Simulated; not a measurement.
# I(V) of V(100) / 1 layer LiH / V(100), part 2 of 2

How does V(100) / 1 layer LiH / V(100) conduct as the bias rises, and where does the voltage fall?

unnamed code; plane-wave DFT, PBE+D3(BJ), PAW files; relaxation of a short slab with its lowest layers held; PAW set soft_1 (the session's first sound run).

So far. Step 2 (Relaxing the junction's middle): The largest force component on a free atom ends at 0.0029 eV/Å, under the tolerance of 0.03, after 8 steps.

### Step 3. The bias sweep

Bulk layers are now laid under and over the relaxed middle, so that the leads repeat exactly. The density is solved on a 6×6 mesh with one point along the slab's normal, since vacuum closes the cell; the transmission takes a finer 18×18 mesh, because tunnelling weighs small parts of the zone. The current is taken at 300 K, and the energy step of 0.036 eV resolves that Fermi function; the density is filled with the wider smearing of 0.1 eV, which the coarser mesh needs. The outer part of each lead acts as a reservoir.

This step: plane-wave DFT, PBE, PAW files; density and current solved under bias between two reservoirs (Landauer), middle relaxed in a short slab, bulk layers laid on; PAW set soft_1.

System of this step: V(100) / 1 layer LiH / V(100). The cell holds 33 atoms: 31 V, 1 H and 1 Li. Its edges and angles: a = 3.026 Å, b = 3.026 Å, c = 61.028 Å, α = 90.0°, β = 90.0°, γ = 90.0°. It derives from LiH and V. Regions: left lead, 16 atoms (16 V); barrier, 2 atoms (1 H and 1 Li); right lead, 15 atoms (15 V). Vacuum lies along c.

Input file input.yaml:

```yaml
crystal:
  lattice:
    - [3.026, 0.0, 0.0]
    - [0.0, 3.026, 0.0]
    - [0.0, 0.0, 61.0279257584]
  atoms:
    - { symbol: V, position: [0.5, 0.5, 0.1147015881] }
    - { symbol: V, position: [0.0, 0.0, 0.139493517] }
    - { symbol: V, position: [0.5, 0.5, 0.164285446] }
    - { symbol: V, position: [0.0, 0.0, 0.1890773749] }
    - { symbol: V, position: [0.5, 0.5, 0.2138693039] }
    - { symbol: V, position: [0.0, 0.0, 0.2386612329] }
    - { symbol: V, position: [0.5, 0.5, 0.2634531618] }
    - { symbol: V, position: [0.0, 0.0, 0.2882450908] }
    - { symbol: V, position: [0.5, 0.5, 0.3130370197] }
    - { symbol: V, position: [0.0, 0.0, 0.3378289487] }
    - { symbol: V, position: [0.5, 0.5, 0.3626208777] }
    - { symbol: V, position: [0.0, 0.0, 0.3874128066] }
    - { symbol: V, position: [0.5, 0.5, 0.4122047356] }
    - { symbol: V, position: [0.0, 0.0, 0.4369966645] }
    - { symbol: V, position: [0.5, 0.5, 0.4608008525] }
    - { symbol: V, position: [0.0, 0.0, 0.4824684156] }
    - { symbol: H, position: [0.0, 0.0, 0.5119852033] }
    - { symbol: Li, position: [0.5, 0.5, 0.5119609022] }
    - { symbol: V, position: [0.0, 0.0, 0.5414499224] }
    - { symbol: V, position: [0.5, 0.5, 0.5630033355] }
    - { symbol: V, position: [0.0, 0.0, 0.5877952644] }
    - { symbol: V, position: [0.5, 0.5, 0.6125871934] }
    - { symbol: V, position: [0.0, 0.0, 0.6373791223] }
    - { symbol: V, position: [0.5, 0.5, 0.6621710513] }
    - { symbol: V, position: [0.0, 0.0, 0.6869629803] }
    - { symbol: V, position: [0.5, 0.5, 0.7117549092] }
    - { symbol: V, position: [0.0, 0.0, 0.7365468382] }
    - { symbol: V, position: [0.5, 0.5, 0.7613387671] }
    - { symbol: V, position: [0.0, 0.0, 0.7861306961] }
    - { symbol: V, position: [0.5, 0.5, 0.8109226251] }
    - { symbol: V, position: [0.0, 0.0, 0.835714554] }
    - { symbol: V, position: [0.5, 0.5, 0.860506483] }
    - { symbol: V, position: [0.0, 0.0, 0.8852984119] }
kpoints:
  mp_grid: { grid: [6, 6, 1] }
hamiltonian:
  xc: pbe
  pseudopotentials: { kind: paw, paw: { folder: soft_1 } }
scf:
  occupations: { method: fermi_dirac, width: 0.1 }
  max_iter: 80
output:
  current_voltage:
    leads: [[5, 7], [26, 28]]
    bias: [0.25, 0.5, 1.0]
    kmesh: [18, 18]
    de: 0.036
    electrode_ends: [15, 18]
  write_potential: true
  write_density: true
  volumetric_format: npy
  elf: true
```

Command:

```sh
$ dft run input.yaml --threads 4 --pin off --max-ram 15360MiB --backend cpu --events-out ev --progress --plain --runs-dir out
```

Numbers of over 12 decimals in the logs are rounded to 6 here.

The program printed:

```text
[...]
Crystal: 33 atoms, lattice volume = 558.813 Å³
Basis set: ecut = 420 eV, 10771 PW (Γ)
Bands: 245, of which v1, the nominal top of the filled ones, is band 204 counted from 1 (203 counted from 0)
Symmetry: 8 space group operations
[...]
k-points: 10 of 36
[...]
SCF iter   1: F=—  HF=-90521.045696 eV  |F-HF|=—  |Δ(HF+E_count)|=         —  Δρ=9.84e-2  dr2=1.74e3  ethr=3.10e-3  ⟨swp⟩=9.1  Hψ=10389  notcnv=0
[...]
SCF iter  17: F=-90502.344143 eV  HF=-90502.344143 eV  |F-HF|=1.43e-8  |Δ(HF+E_count)|=   3.41e-8  Δρ=9.11e-7  dr2=2.23e-8  ethr=2.46e-11  ⟨swp⟩=26.4  Hψ=12137  notcnv=0
SCF 1 converged in 17 iterations: F = -90502.344143 eV  dr2 = 2.23e-8
[...]
bias +0 V, iteration  1: dr2 3.01e-1 eV, mean Fermi level 11.7146 eV
bias +0 V, iteration  2: dr2 3.84e-3 eV, mean Fermi level 11.7157 eV
bias +0 V, iteration  3: dr2 9.43e-4 eV, mean Fermi level 11.7141 eV
bias +0 V, iteration  4: dr2 9.86e-5 eV, mean Fermi level 11.7150 eV
bias +0 V, iteration  5: dr2 2.71e-5 eV, mean Fermi level 11.7152 eV
bias +0 V, iteration  6: dr2 7.12e-6 eV, mean Fermi level 11.7152 eV
bias +0 V, iteration  7: dr2 2.58e-7 eV, mean Fermi level 11.7153 eV
bias +0 V, iteration  8: dr2 1.11e-8 eV, mean Fermi level 11.7153 eV
bias +0.25 V, iteration  1: dr2 5.93e2 eV, mean Fermi level 11.7196 eV
bias +0.25 V, iteration  2: dr2 9.64e1 eV, mean Fermi level 11.7147 eV
bias +0.25 V, iteration  3: dr2 1.36e0 eV, mean Fermi level 11.7106 eV
bias +0.25 V, iteration  4: dr2 4.34e-3 eV, mean Fermi level 11.7122 eV
bias +0.25 V, iteration  5: dr2 2.95e-4 eV, mean Fermi level 11.7123 eV
bias +0.25 V, iteration  6: dr2 2.99e-3 eV, mean Fermi level 11.7124 eV
bias +0.25 V, iteration  7: dr2 2.15e-4 eV, mean Fermi level 11.7123 eV
bias +0.25 V, iteration  8: dr2 1.07e-5 eV, mean Fermi level 11.7123 eV
bias +0.25 V, iteration  9: dr2 2.52e-6 eV, mean Fermi level 11.7122 eV
bias +0.25 V, iteration 10: dr2 1.99e-6 eV, mean Fermi level 11.7122 eV
bias +0.25 V, iteration 11: dr2 2.60e-8 eV, mean Fermi level 11.7122 eV
bias +0.5 V, iteration  1: dr2 9.12e-1 eV, mean Fermi level 11.7072 eV
bias +0.5 V, iteration  2: dr2 5.23e-2 eV, mean Fermi level 11.7074 eV
bias +0.5 V, iteration  3: dr2 3.74e-3 eV, mean Fermi level 11.7072 eV
bias +0.5 V, iteration  4: dr2 5.05e-4 eV, mean Fermi level 11.7073 eV
bias +0.5 V, iteration  5: dr2 3.67e-4 eV, mean Fermi level 11.7072 eV
bias +0.5 V, iteration  6: dr2 7.87e-5 eV, mean Fermi level 11.7072 eV
bias +0.5 V, iteration  7: dr2 1.01e-6 eV, mean Fermi level 11.7072 eV
bias +0.5 V, iteration  8: dr2 2.35e-7 eV, mean Fermi level 11.7072 eV
bias +0.5 V, iteration  9: dr2 2.32e-7 eV, mean Fermi level 11.7072 eV
bias +0.5 V, iteration 10: dr2 8.79e-8 eV, mean Fermi level 11.7072 eV
bias +1 V, iteration  1: dr2 5.12e0 eV, mean Fermi level 11.6950 eV
bias +1 V, iteration  2: dr2 1.51e0 eV, mean Fermi level 11.6943 eV
bias +1 V, iteration  3: dr2 4.86e-1 eV, mean Fermi level 11.6934 eV
bias +1 V, iteration  4: dr2 3.80e-1 eV, mean Fermi level 11.6937 eV
bias +1 V, iteration  5: dr2 4.28e-3 eV, mean Fermi level 11.6935 eV
bias +1 V, iteration  6: dr2 4.03e-4 eV, mean Fermi level 11.6933 eV
bias +1 V, iteration  7: dr2 6.68e-3 eV, mean Fermi level 11.6928 eV
bias +1 V, iteration  8: dr2 9.11e-4 eV, mean Fermi level 11.6930 eV
bias +1 V, iteration  9: dr2 6.15e-5 eV, mean Fermi level 11.6930 eV
bias +1 V, iteration 10: dr2 9.20e-6 eV, mean Fermi level 11.6930 eV
bias +1 V, iteration 11: dr2 9.67e-7 eV, mean Fermi level 11.6930 eV
bias +1 V, iteration 12: dr2 2.23e-7 eV, mean Fermi level 11.6930 eV
bias +1 V, iteration 13: dr2 3.85e-8 eV, mean Fermi level 11.6930 eV
transmission: 161 of 1595 steps passed
transmission: 319 of 1595 steps passed
[...]
transmission: 1595 of 1595 steps passed
[...]
SCF converged after 17 iterations
Free energy (F): -90502.344143 eV
[...]
Internal energy: -90500.589193 eV  (E = F + TS)
E sigma→0 (E₀):  -90501.466668 eV
Entropy (-TS):   -1.754949 eV (-53.180 meV/atom)
Fermi energy:    11.710536 eV
[...]
--- Band table (eV; the first three rows and the last of 10) ---
  k-point 0: bands = [... 200 lower, 12.1262, 12.1312, 12.1548, 12.1548, 12.1870, 12.1870, 12.2039, 12.2133, ... 37 higher]
  k-point 1: bands = [... 200 lower, 11.9495, 11.9606, 11.9936, 12.0403, 12.0449, 12.0710, 12.0893, 12.1608, ... 37 higher]
  k-point 2: bands = [... 200 lower, 11.8235, 11.8377, 11.9109, 11.9268, 11.9368, 11.9449, 11.9652, 11.9817, ... 37 higher]
  k-point 9: bands = [... 200 lower, 11.4098, 11.5526, 11.5526, 11.8187, 11.8187, 11.9831, 11.9831, 12.2627, ... 37 higher]
--- Current–voltage curve ---
  leads      : [5, 7] from 7.00 to 26.67 and [26, 28] from 34.36 to 54.03 Å, reservoirs outside 19.52 and 41.51
  electrodes : end at 29.44 and 33.04 Å
  density    : 476 bands, filled at a thermal energy of 1.000e-1 eV; current at 300 K
  bias (V)   current (A)   every other point   every other energy   edges, levels   drop (V)   electrons moved   misfit (meV)   iterations
        +0      0.0000e0            0.0000e0             0.0000e0        0.0000e0     +0.000            0.00e0           33.1   8
     +0.25     8.8475e-6           8.4777e-6            8.8713e-6       4.3068e-8     +0.205           2.09e-3           37.1   11
      +0.5     1.4018e-5           1.3260e-5            1.4035e-5       2.0545e-7     +0.432           3.82e-3           41.3   10
        +1     1.6356e-5           1.7060e-5            1.6361e-5       4.6173e-7     +0.905           7.64e-3           53.5   13
  At 0 V the conductance is 3.9467e-5 S, 4.3102e14 S/m².
```

Elapsed: 29 min, on 4 threads of Arm Neoverse V2, shared host; peak memory 6.6 GiB; 1.8 h of CPU time.

Numbers from this step:

| Item | Value |
| --- | --- |
| free energy | -90502.3441 eV |
| energy at zero smearing | -90501.4667 eV |
| Fermi energy | 11.71 eV |
| conductance at 0 V | 4.31e14 S/m² |
| conductance at 0 V per cell | 0.5094 G₀ |
| current at 0.25 V | 8.85e-6 A |
| voltage drop at 0.25 V | 0.2046 V |
| current at 0.5 V | 1.40e-5 A |
| voltage drop at 0.5 V | 0.4320 V |
| current at 1 V | 1.64e-5 A |
| voltage drop at 1 V | 0.9050 V |
| cell area | 9.157 Å² |
| I/V at the lowest positive bias, per cell | 0.4568 G₀ |

Cell area 9.157 Å². The current through one cell, I by bias:

```
bias (V)  current through one cell, I (μA)
   0.000                                 0
   0.250                              8.85
   0.500                              14.0
   1.000                              16.4
```

Curves for up to five of the biases; the window between the two Fermi levels is ±V/2. Table of transmission per spin, zone mean by energy, zero at the mean Fermi level; read off at these points:

```csv
energy (eV),0 V,0.25 V,0.5 V,1 V
-0.792,-,-,-,0.214
-0.684,-,-,-,0.246
-0.576,-,-,-,0.276
-0.468,-,-,0.329,0.295
-0.324,-,0.354,0.292,0.259
-0.216,0.542,0.420,0.307,0.223
-0.144,0.619,0.509,0.374,0.211
-0.108,0.563,0.477,0.366,0.179
0.000,0.508,0.452,0.378,0.178
0.108,0.459,0.419,0.377,0.193
0.216,0.422,0.377,0.382,0.294
0.324,-,0.359,0.319,0.193
0.468,-,-,0.207,0.0950
0.576,-,-,-,0.0776
0.684,-,-,-,0.0820
0.792,-,-,-,0.0723
```

The open channels of the leads at 0 V, zone mean by energy, zero at the Fermi level:

```
energy (eV)  channels left  channels right
     -0.288           2.80            2.77
     -0.252           2.94            2.98
     -0.216           2.95            2.92
     -0.180           2.82            2.82
     -0.144           2.79            2.80
     -0.108           2.75            2.77
     -0.072           2.61            2.61
     -0.036           2.50            2.50
      0.000           2.44            2.44
      0.036           2.39            2.42
      0.072           2.33            2.33
      0.108           2.19            2.22
      0.144           2.10            2.10
      0.180           2.05            2.05
      0.216           1.98            2.01
      0.252           1.84            1.84
      0.288           1.71            1.71
```

Table of Hartree potential energy less that at 0 V, planar mean by z:

```
z (Å)  0.25 V (eV)  0.5 V (eV)  1 V (eV)
    2       0.0488      0.0967     0.191
    4       0.0997       0.198     0.393
    6        0.125       0.248     0.489
    8        0.122       0.242     0.478
   10        0.122       0.242     0.477
   12        0.120       0.240     0.476
   14        0.117       0.234     0.467
   16        0.111       0.225     0.451
   18        0.100       0.211     0.434
   20        0.105       0.214     0.438
   22        0.102       0.208     0.414
   24        0.104       0.206     0.432
   26       0.0883       0.188     0.404
   28       0.0763       0.166     0.340
   30       0.0440      0.0987     0.270
   32      -0.0185    -0.00735    0.0577
   34      -0.0823      -0.161    -0.345
   36      -0.0906      -0.186    -0.403
   38       -0.105      -0.224    -0.478
   40       -0.100      -0.219    -0.451
   42       -0.103      -0.222    -0.491
   44       -0.113      -0.237    -0.496
   46       -0.122      -0.248    -0.508
   48       -0.124      -0.253    -0.518
   50       -0.128      -0.257    -0.521
   52       -0.128      -0.258    -0.522
   54       -0.128      -0.258    -0.522
   56       -0.126      -0.255    -0.515
   58      -0.0830      -0.167    -0.338
   60      -0.0309     -0.0627    -0.128
```

Electrostatic potential energy in the ca plane at fractional y = 0.000, with atoms of V and H within 0.2 Å of it. With pseudopotentials it is smooth inside the atoms' cores, unlike the true potential.

Ten even steps from '0' (-29 eV) to '9' (14 eV), each cell a mean:
```
00027996100069840002774683000289820003899400
31269998411489973126899997312699962137999731
87899999887899998789999999878999998789999987
99999999999999999999999999999999999999999999
99999999999999999999999999999999999999999999
64589999754799986457999998645899985468999864
10038997200279961003897885000489840015999610
00017995000059830001661473000279810002898400
```
Columns run along c (16.0 Å, from fractional 0.38 to 0.64 of the cell; values clipped at the 3rd and 97th percentile), rows up along a (3.0 Å). Atoms in or near the plane, at fractional coordinates: V at (0.39, 0.00), V at (0.44, 0.00), V at (0.48, 0.00), H at (0.51, 0.00), V at (0.54, 0.00), V at (0.59, 0.00), V at (0.64, 0.00).

Valence density in the ca plane at fractional y = 0.000, with atoms of V and H within 0.2 Å of it. It is the smooth field of the valence electrons, not physical close to the nuclei.

Ten steps, logarithmic in the rise over the least value, from '0' (0 e/Å³) to '9' (15 e/Å³), each cell a mean:
```
13799621126897421379862243237986212489852113
12465311113564211246531111114653211256531112
11122111111221111122210000001222111112211111
11111111111111111111100000000111111111111111
11111111111111111111100000001111111111111111
11233211112332111223320011012332111233321111
12677521124786311367752222226875211368741112
14799721126998421479973354248996212589952113
```
Columns run along c (16.0 Å, from fractional 0.37 to 0.63 of the cell), rows up along a (3.0 Å). Atoms in or near the plane, at fractional coordinates: V at (0.39, 0.00), V at (0.44, 0.00), V at (0.48, 0.00), H at (0.51, 0.00), V at (0.54, 0.00), V at (0.59, 0.00).

ELF in the ca plane at fractional y = 0.000, with atoms of V and H within 0.2 Å of it. It is the smooth field of the valence electrons, not physical close to the nuclei.

Ten even steps from '0' (1.13 × 1e-1) to '9' (9.94 × 1e-1), each cell a mean:
```
66630320466412115663189932666213136662031156
23311431133114312430058610243124213320242123
00013443100134431000023210001244310002444210
32344334433343455322111112234543333344434432
21134444311234443211111111113444331123444321
01102442011024411110036410011134301111343101
46520320355313214652179821565213125641142146
66630211566511126664189932666302036662031166
```
Columns run along c (16.0 Å, from fractional 0.38 to 0.64 of the cell), rows up along a (3.0 Å). Atoms in or near the plane, at fractional coordinates: V at (0.39, 0.00), V at (0.44, 0.00), V at (0.48, 0.00), H at (0.51, 0.00), V at (0.54, 0.00), V at (0.59, 0.00), V at (0.64, 0.00).

The biased cycles converged, and the potential of a lead differs from one period to the next by at most 53 meV, more than the few hundredths of an eV wanted.

By hand: at 1 V the transmission averages 0.211 per spin between −V/2 and V/2, so I ≈ G0 T V = 7.748×10⁻⁵ S × 0.211 × 1 V = 1.6e-5 A, against 1.6e-5 A from the program's sum.

### Step 4. Differences of the sweep

This step: plane-wave DFT, PBE, PAW files; density and current solved under bias between two reservoirs (Landauer), differences of the sweep; PAW set soft_1.

Table of dI/dV by differences by bias:

```
bias (V)  dI/dV by differences (G0 a cell)
   0.125                             0.457
   0.375                             0.267
   0.750                            0.0603
```

### Step 5. What came out

* conductance at 0 V: 4.3e14 S/m²
* current density at 0.25 V: 9.66e13 A/m²
* current density at 0.5 V: 1.53e14 A/m²
* current density at 1 V: 1.79e14 A/m²
* voltage drop at 1 V: 0.905 V

In words: The junction passes 1.8e14 A/m² at 1 V and has a conductance of 4.3e14 S/m² at 0 V. With 0.51 G0 per surface cell the junction passes 21 % of the leads' 2.4 channels, far from deep tunnelling. 90.5 % of the bias falls between the cuts in the two leads at 1 V, the rest at the reservoirs. I/V changes by a factor of 0.46 from 0.25 to 1 V: the curve is sublinear. The leads' potential fails to repeat by up to 53 meV, more than the few hundredths of an eV wanted. On every other k-point the current differs by up to 5.4 % (at 0.5 V), a sign, though no proof, that the mesh serves. So thin a layer is no tunnel barrier yet. The LiH is strained by 4.8 % in plane.

[Logs are printed without paths, hosts, clocks, repeated set-up lines and the standing remarks that a program may print on its own settings, such as how far it seeks lower states.]

[Hosts, paths, dates, database ids (printed as entryN), source tags and the programs' standing remarks are cut or masked in the printed files.]
